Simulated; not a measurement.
**SiC/GaN/Mg: a contact from a semiconductor to a metal**

Wanted: barrier heights, local density of states and T(E) for SiC/GaN/Mg. The semiconductor is SiC zinc blende(111), undoped, with its far face capped by hydrogen, and the metal is Mg hcp(0001), with GaN wurtzite(0001) between them (whole bilayers). After relaxation the nearest pair at the metal is Mg–Ga at 2.99 Å, at a slant. The common net has a side of 3.097 Å, which strains the semiconductor by +0.0 %, the layer between by -3.8 % and the metal by -2.9 %, against typed lattice constants near PBE's. The first steps treat the bulk crystals alone.

Calculated with an electronic-structure code; PBE DFT, plane waves, PAW files, in the first sound run; inputs show where later runs differ.

## Step 1: The structure

The structure is cubic, space group F-43m (No. 216). The conventional cell has a = 4.380 Å, b = 4.380 Å, c = 4.380 Å, α = 90.00°, β = 90.00°, γ = 90.00°. Nearest to Si lie 4 C at 1.90 Å. Nearest to C lie 4 Si at 1.90 Å. Farther neighbours are not listed.

## Step 2: Layer spacing of the electrode, 6 atoms, electrode SiC zinc blende(111)

The electrode is held to the junction's net and relaxed along the normal; its spacing is used for the ideal lead layers.

File input.yaml:

```yaml
crystal:
  lattice:
    - [3.097, 0.0, 0.0]
    - [-1.5485, 2.6820806755, 0.0]
    - [0.0, 0.0, 7.5866014998]
  atoms:
    - { symbol: Si, position: [0.0, 0.0, 0.0] }
    - { symbol: C, position: [0.0, 0.0, 0.25] }
    - { symbol: Si, position: [0.3333333333, 0.6666666667, 0.3333333333] }
    - { symbol: C, position: [0.3333333333, 0.6666666667, 0.5833333333] }
    - { symbol: Si, position: [0.6666666667, 0.3333333333, 0.6666666667] }
    - { symbol: C, position: [0.6666666667, 0.3333333333, 0.9166666667] }
kpoints:
  mp_grid: { grid: [12, 12, 4] }
scf:
  occupations: { method: fermi_dirac, width: 0.1 }
  max_iter: 150
hamiltonian:
  xc: pbe
relax:
  f_tol: 0.01
  max_steps: 40
  cell: { fix: [a, b, angles] }
```

The run is started by

```sh
dft run input.yaml --threads 4 --pin off --max-ram 16384MiB --backend cpu --events-out ev --progress --plain --runs-dir out
```

Numbers of over 12 decimals in the logs are rounded to 6 here.

Log:

```text
Engine: dft, aarch64-unknown-linux-gnu
Pseudopotentials: kind: paw
Pseudopotential: Si, paw, valence charge 4, recommended cutoff 420 eV (normal), Si.paw
Pseudopotential: C, paw, valence charge 4, recommended cutoff 420 eV (normal), C.paw
Functional definition: PBE
  parameter kappa = 0.804
  parameter beta = 0.066725
  exchange = pbe_x(kappa = kappa, mu = beta*pi^2/3)
  correlation = pbe_c(beta = beta)
Crystal: 6 atoms, lattice volume = 63.017 Å³
Basis set: ecut = 420 eV, 1225 PW (Γ), exchange–correlation on 48×48×108 points (8 copies of the dense FFT grid, shifted against one another)
Bands: 18, of which v1, the nominal top of the filled ones, is band 12 counted from 1 (11 counted from 0)
Symmetry: 18 space group operations
Space group: R3m (ITA 160), of the structure as read, at distance tolerance 4.0e-5 Å
k-points: 69 of 576 (time reversal used)
Non-local potential: Si, projectors of the file, l = 0: 2, l = 1: 2, l = 2: 2
Non-local potential: C, projectors of the file, l = 0: 2, l = 1: 2, l = 2: 1
PAW form: soft (Blöchl's): semilocal exchange-correlation on the pseudo side does not see the compensation charge
PAW one-centre angular grid: Si, 110 points (default); XC on 64 Gauss nodes
PAW one-centre angular grid: C, 110 points (default); XC on 64 Gauss nodes
Initial density: superposition of atomic densities (neutral atoms: chi_scale 0, normalization atom), corrected by the library's trained network
Initial wavefunctions: pseudopotential atomic-orbital guess
Functional: x = pbe(κ = 0.804, μ = 0.219515), c = pbe(β = 0.066725)
SCF iter   1: F=—  HF=-2661.480583 eV  |F-HF|=—  |Δ(HF+E_count)|=         —  Δρ=2.38e-3  dr2=3.80e-3  ethr=1.77e-3  ⟨swp⟩=5.7  Hψ=7146  notcnv=0
preconditioner: auto → none  [insulator: Δε(μ)=1.348 eV  Ē_g=11.854 eV  σ=0.100 eV  W_gap=1.00  n_scr=4 (ndim 8)  ℏωp=22.9 eV  f_vac=0.000  D(μ)=0.00/eV (n_scr^D=0)  ε∞_Penn≈4.7]
SCF iter   2: F=—  HF=-2661.480514 eV  |F-HF|=—  |Δ(HF+E_count)|=   6.86e-5  Δρ=5.54e-4  dr2=5.85e-5  ethr=1.58e-5  ⟨swp⟩=2.3  Hψ=2590  notcnv=0
SCF iter   3: F=—  HF=-2661.480679 eV  |F-HF|=—  |Δ(HF+E_count)|=   1.65e-4  Δρ=2.58e-4  dr2=1.20e-5  ethr=2.44e-7  ⟨swp⟩=2.8  Hψ=1980  notcnv=0
iter 4 did not close the SCF: its close was put off for the readings that it lacked (scf_convergence_deferred on its scf_iter line)
SCF iter   4: F=-2661.480725 eV  HF=-2661.480725 eV  |F-HF|=1.88e-7  |Δ(HF+E_count)|=   4.61e-5  Δρ=1.36e-5  dr2=5.17e-8  ethr=5.01e-8  ⟨swp⟩=2.0  Hψ=1946  notcnv=0
iter 5 did not close the SCF: its close was put off for the readings that it lacked (scf_convergence_deferred on its scf_iter line)
SCF iter   5: F=-2661.480725 eV  HF=-2661.480725 eV  |F-HF|=7.41e-10  |Δ(HF+E_count)|=   2.12e-7  Δρ=1.49e-6  dr2=9.24e-10  ethr=2.16e-10  ⟨swp⟩=2.0  Hψ=1968  notcnv=0
SCF iter   6: F=-2661.480725 eV  HF=-2661.480725 eV  |F-HF|=3.09e-11  |Δ(HF+E_count)|=  8.72e-10  Δρ=2.40e-7  dr2=2.16e-11  ethr=3.85e-12  ⟨swp⟩=1.4  Hψ=3467  notcnv=0
SCF 1 converged in 6 iterations: F = -2661.480725 eV  dr2 = 2.16e-11
  greatest PAW one-centre occupation: 0.643 electrons in one spin orbital (limit 2), on the C atom at site 5 (counted from 0), in its partial waves of l = 0
relax step   1: F+E_penalty+E_count = -2661.48072521 eV  Δ(F+E_penalty+E_count) = +0.000e0 eV  max|allowed force component| = 6.019e-4 eV/Å  Δτ_max = 0.0000 Å  P = -0.028 GPa  Ω = 63.017 Å³  fix = [a, b, alpha, beta, gamma]  reactions: a -0.015, b -0.015 GPa  (6 SCF iters, dr2 threshold 1.00e-7 eV, accepted)
Crystal: 6 atoms, lattice volume = 63.013 Å³
Initial density: handed on by an earlier stage of this run
Initial wavefunctions: those handed on with the density
iter 1 solved again at ethr=1.37e-9 eV; its pass at ethr=3.10e-3 eV (dr2=3.29e-7 eV) is discarded
SCF iter   1: F=—  HF=-2661.480711 eV  |F-HF|=—  |Δ(HF+E_count)|=         —  Δρ=2.20e-5  dr2=3.34e-7  ethr=1.37e-9  ⟨swp⟩=2.7  Hψ=6870  notcnv=0
preconditioner: auto → none  [insulator: Δε(μ)=1.373 eV  Ē_g=11.864 eV  σ=0.100 eV  W_gap=1.00  n_scr=4 (ndim 8)  ℏωp=22.9 eV  f_vac=0.000  D(μ)=0.00/eV (n_scr^D=0)  ε∞_Penn≈4.7]
SCF iter   2: F=—  HF=-2661.480735 eV  |F-HF|=—  |Δ(HF+E_count)|=   2.39e-5  Δρ=5.92e-6  dr2=1.72e-8  ethr=1.37e-9  ⟨swp⟩=2.0  Hψ=2070  notcnv=0
iter 3 did not close the SCF: its close was put off for the readings that it lacked (scf_convergence_deferred on its scf_iter line)
SCF iter   3: F=-2661.480735 eV  HF=-2661.480735 eV  |F-HF|=8.64e-11  |Δ(HF+E_count)|=   4.45e-9  Δρ=1.91e-6  dr2=1.30e-9  ethr=7.19e-11  ⟨swp⟩=2.1  Hψ=2054  notcnv=0
iter 4 did not close the SCF: its close was put off for the readings that it lacked (scf_convergence_deferred on its scf_iter line)
SCF iter   4: F=-2661.480735 eV  HF=-2661.480735 eV  |F-HF|=1.64e-11  |Δ(HF+E_count)|=  2.50e-11  Δρ=3.09e-7  dr2=2.37e-11  ethr=5.40e-12  ⟨swp⟩=2.0  Hψ=2072  notcnv=0
iter 5 did not close the SCF: its close was put off for the readings that it lacked (scf_convergence_deferred on its scf_iter line)
SCF iter   5: F=-2661.480735 eV  HF=-2661.480735 eV  |F-HF|=9.09e-13  |Δ(HF+E_count)|=  1.86e-11  Δρ=2.91e-8  dr2=3.26e-13  ethr=1.00e-12  ⟨swp⟩=1.0  Hψ=1242  notcnv=0
iter 6 did not close the SCF: its close was put off for the readings that it lacked (scf_convergence_deferred on its scf_iter line)
SCF iter   6: F=-2661.480735 eV  HF=-2661.480735 eV  |F-HF|=4.55e-13  |Δ(HF+E_count)|=  4.55e-13  Δρ=5.73e-9  dr2=1.10e-14  ethr=1.00e-12  ⟨swp⟩=1.0  Hψ=1242  notcnv=0
SCF iter   7: F=-2661.480735 eV  HF=-2661.480735 eV  |F-HF|=0.00e0  |Δ(HF+E_count)|=  1.36e-12  Δρ=1.24e-9  dr2=7.56e-16  ethr=1.00e-12  ⟨swp⟩=1.0  Hψ=2760  notcnv=0
SCF 2 converged in 7 iterations: F = -2661.480735 eV  dr2 = 7.56e-16
relax step   2: F+E_penalty+E_count = -2661.48073472 eV  Δ(F+E_penalty+E_count) = -9.504e-6 eV  max|allowed force component| = 1.022e-3 eV/Å  Δτ_max = 0.0000 Å  P = -0.011 GPa  Ω = 63.013 Å³  energy of the carried Pulay correction = +8.637e-6 eV  fix = [a, b, alpha, beta, gamma]  reactions: a -0.010, b -0.010 GPa  (7 SCF iters, dr2 threshold 7.10e-9 eV, accepted)
Initial wavefunctions: pseudopotential atomic-orbital guess (no wavefunctions were taken with the density)
iter 1 solved again at ethr=7.88e-8 eV; its pass at ethr=3.10e-3 eV (dr2=1.89e-5 eV) is discarded
SCF iter   1: F=—  HF=-2661.480711 eV  |F-HF|=—  |Δ(HF+E_count)|=         —  Δρ=4.10e-6  dr2=4.73e-9  ethr=7.88e-8  ⟨swp⟩=3.0  Hψ=10492  notcnv=0
eigensolver tolerance schedule: the retry pair's looser diagonalisation over-reported the residual by 3996.91 of it (diagonalisation noise at 0.11 of the residual, at the tolerance the schedule requests for it); recorded, not acted on — ethr = c·dr2/N_el stays at c = 1.0e-1
SCF iter   2: F=—  HF=-2661.480735 eV  |F-HF|=—  |Δ(HF+E_count)|=   2.40e-5  Δρ=2.24e-6  dr2=1.79e-9  ethr=1.97e-11  ⟨swp⟩=3.0  Hψ=2815  notcnv=0
SCF iter   3: F=—  HF=-2661.480735 eV  |F-HF|=—  |Δ(HF+E_count)|=  2.13e-10  Δρ=1.44e-6  dr2=6.54e-10  ethr=7.44e-12  ⟨swp⟩=1.0  Hψ=1242  notcnv=0
SCF iter   4: F=—  HF=-2661.480735 eV  |F-HF|=—  |Δ(HF+E_count)|=  4.27e-11  Δρ=9.20e-7  dr2=2.44e-10  ethr=2.73e-12  ⟨swp⟩=1.0  Hψ=1242  notcnv=0
SCF iter   5: F=—  HF=-2661.480735 eV  |F-HF|=—  |Δ(HF+E_count)|=  1.82e-12  Δρ=7.00e-7  dr2=1.37e-10  ethr=1.02e-12  ⟨swp⟩=1.0  Hψ=1242  notcnv=0
SCF iter   6: F=—  HF=-2661.480735 eV  |F-HF|=—  |Δ(HF+E_count)|=  9.09e-13  Δρ=5.39e-7  dr2=8.16e-11  ethr=1.00e-12  ⟨swp⟩=1.0  Hψ=1242  notcnv=0
iter 7 did not close the SCF: its close was put off for the readings that it lacked (scf_convergence_deferred on its scf_iter line)
SCF iter   7: F=-2661.480735 eV  HF=-2661.480735 eV  |F-HF|=1.82e-12  |Δ(HF+E_count)|=  9.09e-13  Δρ=2.86e-7  dr2=2.31e-11  ethr=1.00e-12  ⟨swp⟩=1.0  Hψ=1242  notcnv=0
iter 8 did not close the SCF: its close was put off for the readings that it lacked (scf_convergence_deferred on its scf_iter line)
SCF iter   8: F=-2661.480735 eV  HF=-2661.480735 eV  |F-HF|=4.55e-13  |Δ(HF+E_count)|=  9.09e-13  Δρ=1.04e-7  dr2=3.04e-12  ethr=1.00e-12  ⟨swp⟩=1.0  Hψ=1242  notcnv=0
iter 9 did not close the SCF: its close was put off for the readings that it lacked (scf_convergence_deferred on its scf_iter line)
SCF iter   9: F=-2661.480735 eV  HF=-2661.480735 eV  |F-HF|=4.55e-13  |Δ(HF+E_count)|=  9.09e-13  Δρ=3.64e-8  dr2=3.63e-13  ethr=1.00e-12  ⟨swp⟩=1.0  Hψ=1242  notcnv=0
iter 10 did not close the SCF: its close was put off for the readings that it lacked (scf_convergence_deferred on its scf_iter line)
SCF iter  10: F=-2661.480735 eV  HF=-2661.480735 eV  |F-HF|=1.36e-12  |Δ(HF+E_count)|=  4.55e-13  Δρ=3.81e-10  dr2=8.67e-17  ethr=1.00e-12  ⟨swp⟩=1.0  Hψ=1242  notcnv=0
SCF iter  11: F=-2661.480735 eV  HF=-2661.480735 eV  |F-HF|=9.09e-13  |Δ(HF+E_count)|=  9.09e-13  Δρ=4.02e-10  dr2=8.26e-17  ethr=1.00e-12  ⟨swp⟩=1.0  Hψ=2766  notcnv=0
SCF 3 converged in 11 iterations: F = -2661.480735 eV  dr2 = 8.26e-17
relax step   3: F+E_penalty+E_count = -2661.48073472 eV  Δ(F+E_penalty+E_count) = +2.274e-12 eV  max|allowed force component| = 1.022e-3 eV/Å  Δτ_max = 0.0000 Å  P = -0.012 GPa  Ω = 63.013 Å³  fix = [a, b, alpha, beta, gamma]  reactions: a -0.011, b -0.011 GPa  stress off target by 1.37e-2 GPa on what of the cell is left free  SCF on the basis re-selected at this cell (its energy is not comparable with the rows above)  (11 SCF iters)
basis re-selected at this cell: Δ(F+E_penalty+E_count) = +2.274e-12 eV, ΔP = -0.000 GPa vs the last step (what re-selecting the basis moved, of the pressure what is left beyond the Pulay correction that the steps carried, after the strain that the cell walked since its last selection, with what the two solves' SCF thresholds leave and, on support functions, any second-order correction that the steps lacked; it is no  [...]
SCF converged after 11 iterations
Free energy (F): -2661.480735 eV
Harris-Foulkes:  -2661.480735 eV  (|F-HF|=9.09e-13)
Internal energy: -2661.480680 eV  (E = F + TS)
E sigma→0 (E₀):  -2661.480708 eV
Entropy (-TS):   -0.000054 eV (-0.009 meV/atom)
Fermi energy:    10.071551 eV
--- Per-component energies (eV) ---
  E_band       = 82.509951
  E_kinetic    = 404.742827
  E_local      = -315.956988  (includes V_loc(G=0)·N_el)
  E_nonlocal   = 154.990211
  E_hartree    = 96.611039
  E_xc         = -315.708293
  E_vxc        = -327.066085  (∫ρ·V_xc dr)
  E_paw        = -1836.062422  (= ΣΔE_a)
  E_vpaw       = -27.422126  (= ΣTr[D̂ρ^β])
  E_aug_tail   = 0.000034  (compensation charges beyond the density's cutoff)
  E_ewald      = -850.097088
  E_smearing   = -0.000054  (= −TS)
  E_closure    = 0.000000  (closes the sum)
  Σ components = -2661.480735   (vs F -2661.480735, Δ=0.00e0)
--- Forces (eV/Å), atoms counted from 1 ---
  atom   1  Si    -0.00000000     0.00000000     0.00102225
  atom   2  C      0.00000000    -0.00000000    -0.00102214
  atom   3  Si    -0.00000000     0.00000000     0.00102225
  atom   4  C      0.00000000    -0.00000000    -0.00102214
  atom   5  Si    -0.00000000     0.00000000     0.00102225
  atom   6  C      0.00000000    -0.00000000    -0.00102214
  max |Σ_I F_I| component: 3.54e-7 eV/Å
--- Stress (GPa, compression-positive) ---
       -0.010601       0.000000      -0.000000
        0.000000      -0.010601      -0.000000
       -0.000000      -0.000000      -0.013740
  P = ⅓ Tr σ = -0.0116 GPa (-0.116 kbar)
--- Relaxed structure (2 steps of the walk, 2 accepted, 1 SCFs on fresh bases) ---
  F+E_penalty+E_count = -2661.48073472 eV   max|allowed force component| = 1.022e-3 eV/Å   (the final SCF, on the basis selected at the relaxed cell)
  cell:  # Å, volume = 63.0125 Å³
    - [3.097000, 0, 0]
    - [-1.548500, 2.682081, 0]
    - [0, 0, 7.586017]
  atoms:
    - { symbol: Si, position: [0, 0, -3.873759538431512e-6] }
    - { symbol: C, position: [0, 0, 0.250004] }
    - { symbol: Si, position: [0.333333, 0.666667, 0.333329] }
    - { symbol: C, position: [0.333333, 0.666667, 0.583337] }
    - { symbol: Si, position: [0.666667, 0.333333, 0.666663] }
    - { symbol: C, position: [0.666667, 0.333333, 0.916671] }
```

Run time: 5.9 s. Hardware: 4 threads of Arm Neoverse V2, shared host; peak memory 0.42 GiB; 21 s of CPU time.

Little changed from the start: no atom moved by 0.005 Å and no cell edge by 0.1 %.

This step gave:

* free energy: -2661.4807 eV
* Fermi energy: 10.07 eV
* pressure: -0.01165 GPa

## Step 3: Layer spacing of the electrode, 2 atoms, electrode Mg hcp(0001)

System of this step: Mg. The structure is hexagonal, space group P6_3/mmc (No. 194). The conventional cell has a = 3.097 Å, b = 3.097 Å, c = 5.296 Å, α = 90.00°, β = 90.00°, γ = 120.00°. Mg has 12 Mg at 3.10 to 3.20 Å nearest.

The electrode is held to the junction's net and relaxed along the normal; its spacing is used for the ideal lead layers.

input.yaml, the sections that differ from step 2:

```yaml
crystal:
  lattice:
    - [3.097, 0.0, 0.0]
    - [-1.5485, 2.6820806755, 0.0]
    - [0.0, 0.0, 5.295915047]
  atoms:
    - { symbol: Mg, position: [0.0, 0.0, 0.0] }
    - { symbol: Mg, position: [0.3333333333, 0.6666666667, 0.5] }
kpoints:
  mp_grid: { grid: [12, 12, 6] }
# scf, hamiltonian, relax: as in step 2
```

Log:

```text
[...]
Crystal: 2 atoms, lattice volume = 43.990 Å³
Basis set: ecut = 420 eV, 869 PW (Γ), exchange–correlation on 48×48×72 points (8 copies of the dense FFT grid, shifted against one another)
Bands: 14, of which v1, the nominal top of the filled ones, is band 10 counted from 1 (9 counted from 0)
Symmetry: 24 space group operations
[...]
k-points: 76 of 864
[...]
SCF iter   1: F=—  HF=-3847.588999 eV  |F-HF|=—  |Δ(HF+E_count)|=         —  Δρ=7.49e-4  dr2=2.72e-4  ethr=1.77e-3  ⟨swp⟩=5.1  Hψ=5342  notcnv=0
[...]
SCF iter   6: F=-3847.588725 eV  HF=-3847.588725 eV  |F-HF|=2.05e-9  |Δ(HF+E_count)|=   9.72e-8  Δρ=4.10e-6  dr2=7.23e-9  ethr=5.00e-10  ⟨swp⟩=4.0  Hψ=3081  notcnv=0
SCF 1 converged in 6 iterations: F = -3847.588725 eV  dr2 = 7.23e-9
[...]
relax step   1: F+E_penalty+E_count = -3847.58872482 eV  Δ(F+E_penalty+E_count) = +0.000e0 eV  max|allowed force component| = 4.395e-17 eV/Å  Δτ_max = 0.0000 Å  P = +1.878 GPa  Ω = 43.990 Å³  fix = [a, b, alpha, beta, gamma]  reactions: a +3.189, b +3.189 GPa  (6 SCF iters, dr2 threshold 1.00e-7 eV, accepted)
Crystal: 2 atoms, lattice volume = 43.678 Å³
[...]
SCF iter   3: F=-3847.589847 eV  HF=-3847.589848 eV  |F-HF|=9.68e-8  |Δ(HF+E_count)|=   3.72e-6  Δρ=2.01e-5  dr2=1.94e-7  ethr=1.00e-9  ⟨swp⟩=4.0  Hψ=4134  notcnv=0
SCF 2 converged in 3 iterations: F = -3847.589847 eV  dr2 = 1.94e-7
relax step   2: F+E_penalty+E_count = -3847.58984748 eV  Δ(F+E_penalty+E_count) = -1.123e-3 eV  max|allowed force component| = 1.110e-16 eV/Å  Δτ_max = 0.0000 Å  P = +2.137 GPa  Ω = 43.678 Å³  energy of the carried Pulay correction = +6.835e-6 eV  fix = [a, b, alpha, beta, gamma]  reactions: a +3.399, b +3.399 GPa  (3 SCF iters, dr2 threshold 2.00e-7 eV, accepted)
Crystal: 2 atoms, lattice volume = 43.340 Å³
[...]
SCF iter   3: F=-3847.590171 eV  HF=-3847.590171 eV  |F-HF|=5.49e-10  |Δ(HF+E_count)|=   2.22e-6  Δρ=3.34e-6  dr2=4.03e-9  ethr=1.00e-9  ⟨swp⟩=4.0  Hψ=4136  notcnv=0
SCF 3 converged in 3 iterations: F = -3847.590171 eV  dr2 = 4.03e-9
relax step   3: F+E_penalty+E_count = -3847.59017092 eV  Δ(F+E_penalty+E_count) = -3.234e-4 eV  max|allowed force component| = 4.857e-17 eV/Å  Δτ_max = 0.0000 Å  P = +2.436 GPa  Ω = 43.340 Å³  energy of the carried Pulay correction = +1.430e-5 eV  fix = [a, b, alpha, beta, gamma]  reactions: a +3.599, b +3.599 GPa  (3 SCF iters, dr2 threshold 2.00e-7 eV, accepted)
[...]
relax step   4: F+E_penalty+E_count = -3847.59019230 eV  Δ(F+E_penalty+E_count) = -2.138e-5 eV  max|allowed force component| = 3.701e-17 eV/Å  Δτ_max = 0.0000 Å  P = +2.378 GPa  Ω = 43.404 Å³  energy of the carried Pulay correction = +1.288e-5 eV  fix = [a, b, alpha, beta, gamma]  reactions: a +3.564, b +3.564 GPa  (3 SCF iters, dr2 threshold 2.99e-8 eV, accepted)
[...]
SCF iter   4: F=-3847.590180 eV  HF=-3847.590180 eV  |F-HF|=9.09e-13  |Δ(HF+E_count)|=  1.54e-10  Δρ=7.23e-8  dr2=6.55e-13  ethr=1.00e-12  ⟨swp⟩=5.2  Hψ=3906  notcnv=0
SCF 5 converged in 4 iterations: F = -3847.590180 eV  dr2 = 6.55e-13
relax step   5: F+E_penalty+E_count = -3847.59017958 eV  Δ(F+E_penalty+E_count) = +1.272e-5 eV  max|allowed force component| = 4.626e-17 eV/Å  Δτ_max = 0.0000 Å  P = +2.378 GPa  Ω = 43.404 Å³  fix = [a, b, alpha, beta, gamma]  reactions: a +3.564, b +3.564 GPa  stress off target by 5.38e-3 GPa on what of the cell is left free  SCF on the basis re-selected at this cell (its energy is not comparable with the rows above)  (4 SCF iters)
[...]
SCF converged after 4 iterations
Free energy (F): -3847.590180 eV
[...]
Internal energy: -3847.561008 eV  (E = F + TS)
E sigma→0 (E₀):  -3847.575594 eV
Entropy (-TS):   -0.029172 eV (-14.586 meV/atom)
Fermi energy:    6.125228 eV
[...]
--- Stress (GPa, compression-positive) ---
        3.563745      -0.000000       0.000000
        0.000000       3.563745      -0.000000
        0.000000      -0.000000       0.005380
  P = ⅓ Tr σ = 2.3776 GPa (23.776 kbar)
--- Relaxed structure (4 steps of the walk, 4 accepted, 1 SCFs on fresh bases) ---
[...]
cell:  # Å, volume = 43.4040 Å³
    - [3.097000, 0, 0]
    - [-1.548500, 2.682081, 0]
    - [0, 0, 5.225364]
  atoms:
    - { symbol: Mg, position: [9.251858539620026e-18, -5.088522196306342e-17, 0] }
    - { symbol: Mg, position: [0.333333, 0.666667, 0.5] }
```

The job ended after 2 s (4 threads; peak memory 0.32 GiB).

Step by step:

| step | energy less that of the first step (eV) | largest force component (eV/Å) | pressure (GPa) | volume (Å³) |
| --- | --- | --- | --- | --- |
| 1 | 0.0000 | 0.0000 | 1.88 | 43.99 |
| 2 | -0.0011 | 0.0000 | 2.14 | 43.68 |
| 3 | -0.0014 | 0.0000 | 2.44 | 43.34 |
| 4 | -0.0015 | 0.0000 | 2.38 | 43.40 |
| 5* | -0.0015 | 0.0000 | 2.38 | 43.40 |

Relaxation steps marked * repeat the geometry before them on a plane-wave basis chosen anew for their cell, so energy and pressure can jump there.

The run keeps the 24 symmetry operations that it works with, so distortions that break them were not tested.

| conventional cell, symmetrised | before | after | change |
| --- | --- | --- | --- |
| a (Å) | 3.097 | 3.097 | -0.0 % |
| b (Å) | 3.097 | 3.097 | -0.0 % |
| c (Å) | 5.296 | 5.225 | -1.3 % |
| volume (Å³/atom) | 22.00 | 21.70 | -1.3 % |

The relaxed structure:

```cif
data_structure
_symmetry_space_group_name_H-M 'P 1'
_symmetry_Int_Tables_number 1
_cell_length_a 3.0970
_cell_length_b 3.0970
_cell_length_c 5.2254
_cell_angle_alpha 90.000
_cell_angle_beta 90.000
_cell_angle_gamma 120.000
_cell_volume 43.40
loop_
_atom_site_label
_atom_site_type_symbol
_atom_site_fract_x
_atom_site_fract_y
_atom_site_fract_z
_atom_site_occupancy
Mg1 Mg 0.00000 0.00000 0.00000 1
Mg2 Mg 0.33333 0.66667 0.50000 1
```

Numbers from this step:

| Item | Value |
| --- | --- |
| free energy | -3847.5902 eV |
| Fermi energy | 6.125 eV |
| pressure | 2.378 GPa |

The cell shrank by 1.3 % in volume.

(Continued in part 2 of 6.)

[Logs are printed without paths, hosts, clocks, repeated set-up lines and the standing remarks that a program may print on its own settings, such as how far it seeks lower states.]

[Hosts, paths, dates, database ids (printed as entryN), source tags and the programs' standing remarks are cut or masked in the printed files.]
